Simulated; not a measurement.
# Simulated STM of Pd(311), part 3 of 3

Wanted: filled- and empty-state images of Pd(311).

Plane-wave DFT, PBE-D3(BJ), built-in PAW (the session's first sound run).

So far, work function, upper face (eV): step 2 (relaxation) 4.88; step 3 (band densities for the images) 4.92.

## (4) The same run with other settings

Level of this step: plane-wave DFT, PBE-D3(BJ), built-in PAW; Tersoff-Hamann images.

A run with a changed input: it repeats the earlier run that gave the images with kpoints.mp_grid.grid from [22, 14, 1] to [6, 4, 1]; its output block differs too.

File input.yaml:

```yaml
crystal:
  lattice:
    - [2.75064538, 0.0, 0.0]
    - [-1.37532269, 4.56142933, 0.0]
    - [0.0, 0.0, 25.2101539129]
  atoms:
    - { symbol: Pd, position: [0.81818182, 0.63636364, 0.3371657321] }
    - { symbol: Pd, position: [0.09090909, 0.18181818, 0.3836898086] }
    - { symbol: Pd, position: [0.364507247, 0.7291127398, 0.4305272024] }
    - { symbol: Pd, position: [0.637377066, 0.2748832467, 0.477661181] }
    - { symbol: Pd, position: [0.9105802252, 0.8203218271, 0.5243223298] }
    - { symbol: Pd, position: [0.1830882686, 0.3650477258, 0.5703214366] }
    - { symbol: Pd, position: [0.4579457879, 0.9153504016, 0.6200707742] }
    - { symbol: Pd, position: [0.7279505316, 0.4546564139, 0.662032273] }
kpoints:
  mp_grid: { grid: [6, 4, 1] }
hamiltonian:
  xc: pbe
  dispersion: d3bj
scf:
  occupations: { method: fermi_dirac, width: 0.05 }
  convergence: { dr2_threshold: 1.0e-09 }
  n_extra_bands: 18
efield:
  axis: 3
  dipole_correction: true
  ramp_position: 0.97
  ramp_width: 0.06
output:
  band_densities: [{ e_range: [-0.7, 0] }, { e_range: [0, 0.7] }]
  write_potential: true
  write_density: true
  volumetric_format: npy
```

Run with:

```bash
dft run input.yaml --threads 4 --pin off --max-ram 6144MiB --backend cpu --events-out ev --progress --plain --runs-dir out
```

Numbers of over 12 decimals in the logs are rounded to 6 here.

The log of the run:

```text
[...]
Crystal: 8 atoms, lattice volume = 316.309 Å³
Basis set: ecut = 420 eV, 6171 PW (Γ)
Bands: 90, of which v1, the nominal top of the filled ones, is band 72 counted from 1 (71 counted from 0)
Symmetry: 1 space group operations
[...]
k-points: 14 of 24 (time reversal used)
[...]
SCF iter   1: F=—  HF=-55784.340709 eV  |F-HF|=—  |Δ(HF+E_count)|=         —  Δρ=1.05e-2  dr2=2.24e0  ethr=1.77e-3  p=-0.004 e·Å  D=-2.28e-3 V/Å  ΔV_dip=0.06 eV  dr2_dipole=1.04e-2  V_vac-E_F(+/−)=4.67/4.61 eV  ⟨swp⟩=8.6  Hψ=5820  notcnv=0  defer=58
[...]
SCF iter  15: F=-55784.291134 eV  HF=-55784.291134 eV  |F-HF|=1.96e-10  |Δ(HF+E_count)|=   1.91e-9  Δρ=1.79e-7  dr2=3.74e-10  ethr=1.00e-12  p=-0.003 e·Å  D=-1.78e-3 V/Å  ΔV_dip=0.04 eV  dr2_dipole=4.72e-13  V_vac-E_F(+/−)=4.89/4.85 eV  ⟨swp⟩=15.6  Hψ=5162  notcnv=0
SCF 1 converged in 15 iterations: F = -55784.291134 eV  dr2 = 3.74e-10
[...]
SCF converged after 15 iterations
Free energy (F): -55784.291134 eV
[...]
Internal energy: -55784.131142 eV  (E = F + TS)
E sigma→0 (E₀):  -55784.211138 eV
Entropy (-TS):   -0.159992 eV (-19.999 meV/atom)
Fermi energy:    4.322508 eV
Dipole field:    D = -0.001778 V/Å  (p = -0.003107 e·Å, saw-weighted, corrected)
Work function:   Φ+ = 4.8936 eV   Φ− = 4.8487 eV
[...]
--- Band table (eV; the first three rows and the last of 14) ---
  k-point 0: bands = [... 68 lower, 3.8200, 3.9812, 3.9899, 4.1810, 4.2974, 4.3048, 4.3911, 4.7653, ... 14 higher]
  k-point 1: bands = [... 68 lower, 3.7146, 3.8575, 3.9834, 4.1593, 4.3095, 4.3841, 4.4576, 4.6403, ... 14 higher]
  k-point 2: bands = [... 68 lower, 4.1218, 4.1283, 4.2134, 4.2250, 4.2757, 4.3707, 4.4023, 4.5386, ... 14 higher]
  k-point 13: bands = [... 68 lower, 4.3195, 4.3942, 4.5824, 4.6502, 6.1013, 6.8043, 7.0779, 7.5509, ... 14 higher]
--- Band densities, each state counted as filled ---
  window                                       electrons  max residual (eV)  cut levels
  e_range: [-0.7, 0]                           13.916667             4.2e-6           0
  e_range: [0, 0.7]                             4.416667             5.1e-5           0
```

Run time: 11 s. Hardware: 4 threads of Intel Xeon Platinum 8488C (Sapphire Rapids), shared host; peak memory 1.1 GiB; 40 s of CPU time.

| quantity | this run | earlier run | difference |
| --- | --- | --- | --- |
| work function, upper face (eV) | 4.894 | 4.917 | -0.024 |
| work function, lower face (eV) | 4.849 | 4.872 | -0.023 |
| dipole along the normal (e·Å) | -0.003107 | -0.003114 | 6.4e-6 |
| decay constant at -0.7 V (Å⁻¹) | 1.290 | 1.260 | 0.031 |
| corrugation at -0.7 V, setpoint from 2.5 Å (Å) | 0.8341 | 0.8276 | 0.0064 |
| decay constant at +0.7 V (Å⁻¹) | 1.089 | 1.103 | -0.014 |
| corrugation at +0.7 V, setpoint from 2.5 Å (Å) | 0.6313 | 0.6403 | -0.0091 |

What moves beyond 0.01 in its unit (for the dipole 0.5 % and 5e-5 e·Å, for corrugations under 0.1 Å a tenth of their size): decay constant at -0.7 V (+0.0308 Å⁻¹), work function, upper face (-0.0235 eV), work function, lower face (-0.0234 eV) and decay constant at +0.7 V (-0.0139 Å⁻¹).

The change shows in the results, which are not taken further.

## (5) The same run with other settings

Another changed input: it repeats the earlier run that gave the images with efield.ramp_width from 0.06 to 0.15, efield.dipole_correction from true to false and efield.amplitude to 0.05; its output block differs too.

input.yaml, as its differences from that of step 4:

```diff
@@ -15,3 +15,3 @@
 kpoints:
-  mp_grid: { grid: [6, 4, 1] }
+  mp_grid: { grid: [22, 14, 1] }
 hamiltonian:
@@ -25,5 +25,6 @@
   axis: 3
-  dipole_correction: true
+  dipole_correction: false
   ramp_position: 0.97
-  ramp_width: 0.06
+  ramp_width: 0.15
+  amplitude: 0.05
 output:
```

The log of the run:

```text
[...]
Crystal: 8 atoms, lattice volume = 316.309 Å³
Basis set: ecut = 420 eV, 6171 PW (Γ)
Bands: 90, of which v1, the nominal top of the filled ones, is band 72 counted from 1 (71 counted from 0)
Symmetry: 1 space group operations
[...]
k-points: 156 of 308 (time reversal used)
[...]
SCF iter   1: F=—  HF=-55784.498837 eV  |F-HF|=—  |Δ(HF+E_count)|=         —  Δρ=1.90e-2  dr2=1.64e1  ethr=1.77e-3  p=-0.003 e·Å  V_vac-E_F(+/−)=5.18/4.14 eV  ⟨swp⟩=8.4  Hψ=64464  notcnv=0  defer=631
[...]
SCF iter  14: F=-55784.328667 eV  HF=-55784.328667 eV  |F-HF|=4.15e-10  |Δ(HF+E_count)|=   2.12e-9  Δρ=2.69e-7  dr2=5.13e-10  ethr=1.00e-12  p=0.060 e·Å  V_vac-E_F(+/−)=5.40/4.52 eV  ⟨swp⟩=14.8  Hψ=61210  notcnv=0
SCF 1 converged in 14 iterations: F = -55784.328667 eV  dr2 = 5.13e-10
[...]
SCF converged after 14 iterations
Free energy (F): -55784.328667 eV
[...]
Internal energy: -55784.172874 eV  (E = F + TS)
E sigma→0 (E₀):  -55784.250770 eV
Entropy (-TS):   -0.155793 eV (-19.474 meV/atom)
Fermi energy:    4.256544 eV
Dipole field:    D = 0.034515 V/Å  (p = 0.060334 e·Å, saw-weighted)
Work function:   not extracted (applied field tilts the vacuum); planar V_es + V_field profile in the machine report
[...]
--- Band table (eV; the first three rows and the last of 156) ---
  k-point 0: bands = [... 68 lower, 3.7592, 3.9063, 3.9229, 4.1124, 4.2299, 4.2347, 4.3216, 4.7049, ... 14 higher]
  k-point 1: bands = [... 68 lower, 3.7353, 3.8335, 3.9406, 4.1510, 4.1944, 4.2627, 4.3243, 4.7132, ... 14 higher]
  k-point 2: bands = [... 68 lower, 3.6797, 3.7610, 3.9262, 4.1383, 4.2216, 4.2930, 4.3307, 4.7397, ... 14 higher]
  k-point 155: bands = [... 68 lower, 4.2482, 4.3209, 4.4994, 4.5721, 6.0198, 6.7226, 6.9956, 7.4660, ... 14 higher]
--- Band densities, each state counted as filled ---
  window                                       electrons  max residual (eV)  cut levels
  e_range: [-0.7, 0]                           13.681818             4.6e-6           0
  e_range: [0, 0.7]                             4.396104             3.0e-4           0
```

It took 1.9 min on 4 threads; peak memory 4.1 GiB; 7.5 min of CPU time.

| quantity | this run | earlier run | difference |
| --- | --- | --- | --- |
| dipole along the normal (e·Å) | 0.06033 | -0.003114 | 0.063 |
| decay constant at -0.7 V (Å⁻¹) | 1.290 | 1.260 | 0.031 |
| corrugation at -0.7 V, setpoint from 2.5 Å (Å) | 0.8210 | 0.8276 | -0.0066 |
| decay constant at +0.7 V (Å⁻¹) | 1.137 | 1.103 | 0.035 |
| corrugation at +0.7 V, setpoint from 2.5 Å (Å) | 0.6332 | 0.6403 | -0.0071 |

The applied field differs between the two, so the dipoles differ in any case.

With the dipole correction off, the periodic images add a field of their own to the typed one.

Besides the dipole, what moves beyond 0.01 in its unit (for the dipole 0.5 % and 5e-5 e·Å, for corrugations under 0.1 Å a tenth of their size): decay constant at +0.7 V (+0.0345 Å⁻¹) and decay constant at -0.7 V (+0.031 Å⁻¹).

These numbers are not those of the isolated slab.

## (6) What came out

* work function: 4.92 eV
* filled states, sample bias -0.2 V, setpoint the mean density at 2.5 Å: corrugation 0.96 Å, highest over Pd
* filled states, sample bias -0.2 V, setpoint the mean density at 4 Å: corrugation 0.40 Å, highest over Pd
* filled states, sample bias -0.7 V, setpoint the mean density at 2.5 Å: corrugation 0.83 Å, highest over Pd
* filled states, sample bias -0.7 V, setpoint the mean density at 4 Å: corrugation 0.36 Å, highest over Pd
* filled states, sample bias -1.5 V, setpoint the mean density at 2.5 Å: corrugation 0.72 Å, highest over Pd
* filled states, sample bias -1.5 V, setpoint the mean density at 4 Å: corrugation 0.32 Å, highest over Pd
* empty states, sample bias +0.2 V, setpoint the mean density at 2.5 Å: corrugation 0.71 Å, highest over Pd
* empty states, sample bias +0.2 V, setpoint the mean density at 4 Å: corrugation 0.31 Å, highest over Pd
* empty states, sample bias +0.7 V, setpoint the mean density at 2.5 Å: corrugation 0.64 Å, highest over Pd
* empty states, sample bias +0.7 V, setpoint the mean density at 4 Å: corrugation 0.25 Å, highest over Pd
* empty states, sample bias +1.5 V, setpoint the mean density at 2.5 Å: corrugation 0.61 Å, highest over Pd
* empty states, sample bias +1.5 V, setpoint the mean density at 4 Å: corrugation 0.26 Å, highest over Pd

What this shows: The bright spots lie over Pd in the filled states and over Pd in the empty states, with corrugations from 0.25 to 0.96 Å. Between 3 and 5 Å the density falls as exp(−2κz) with κ from 1.08 to 1.28 Å⁻¹, so the current drops by a factor of 8.6 to 13 per ångström. On this stepped face the corrugation is mostly the profile of the step. The Tersoff-Hamann model takes an s-wave tip and leaves out forces between tip and sample. Images nearer than 3 Å are at the edge of what it can describe. The in-plane cell was held at the value typed in, not relaxed. Spin-orbit coupling is left out, which matters for the bands of elements this heavy.

[Logs are printed without paths, hosts, clocks, repeated set-up lines and the standing remarks that a program may print on its own settings, such as how far it seeks lower states.]

[Hosts, paths, dates, database ids (printed as entryN), source tags and the programs' standing remarks are cut or masked in the printed files.]
